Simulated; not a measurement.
**2H-CrSe2 bilayer (AA) in a perpendicular field**

The cell holds 6 atoms: 4 Se and 2 Cr. Cell: a = 3.171 Å, b = 3.171 Å, c = 27.986 Å, α = 90.0°, β = 90.0°, γ = 120.0°. Regions: layer 1: 2H-CrSe2, 3 atoms (2 Se and 1 Cr); layer 2: 2H-CrSe2, 3 atoms (2 Se and 1 Cr). Vacuum lies along c.

```xyz
6
Lattice="3.1710 0.0000 0.0000 -1.5855 2.7462 0.0000 0.0000 0.0000 27.9861" Properties=species:S:1:pos:R:3
Se    0.0000    1.8308    9.0000
Cr    0.0000    0.0000   10.5737
Se    0.0000    1.8308   12.1471
Se    0.0000    1.8308   15.8390
Cr    0.0000    0.0000   17.4124
Se    0.0000    1.8308   18.9861
```

```
method                                     : plane-wave DFT, PBE-D3(BJ), built-in PAW (and 2 further levels or steps)
program                                    : unnamed code
settings of one run                        : cutoff 420 eV, 18×18×1 k-mesh, smearing width 0.02585 eV, 2 layers, stack 2H-CrSe2 bilayer (AA)
cost                                       : 9 runs, 4.5 min in all on 4 threads of Intel Xeon Platinum 8488C (Sapphire Rapids), shared host (the runs of this entry)
notes                                      : The program’s warnings: xc potential rough in thin density. Semilocal functionals give gaps that are too small, and excitons are not included. The main runs have no spin polarisation; a magnetic state could lie lower and would change these results. Spin-orbit coupling is left out.
gap without field                          : 0.795 eV
ionisation energy, upper face              : 5.19 eV
electron affinity, upper face              : 4.40 eV
equivalent conductor thickness, atoms held : 11.2 Å
```

The induced dipole equals that of a perfect conductor 11.18 Å thick, while the outer atoms lie 9.99 Å apart; an out-of-plane ε follows only once a thickness t is chosen, by 1 − 1/ε = 11.18 Å / t. The gap goes from 0.80 eV to 0.52 eV at -0.25 V/Å.

[Logs are printed without paths, hosts, clocks, repeated set-up lines and the standing remarks that a program may print on its own settings, such as how far it seeks lower states.]

[Hosts, paths, dates, database ids (printed as entryN), source tags and the programs' standing remarks are cut or masked in the printed files.]

[Maps of the electrostatic potential energy from the program leave out the sawtooth potential of an applied field or a dipole correction, so their vacuum need not be flat; planar profiles and work functions include it.]
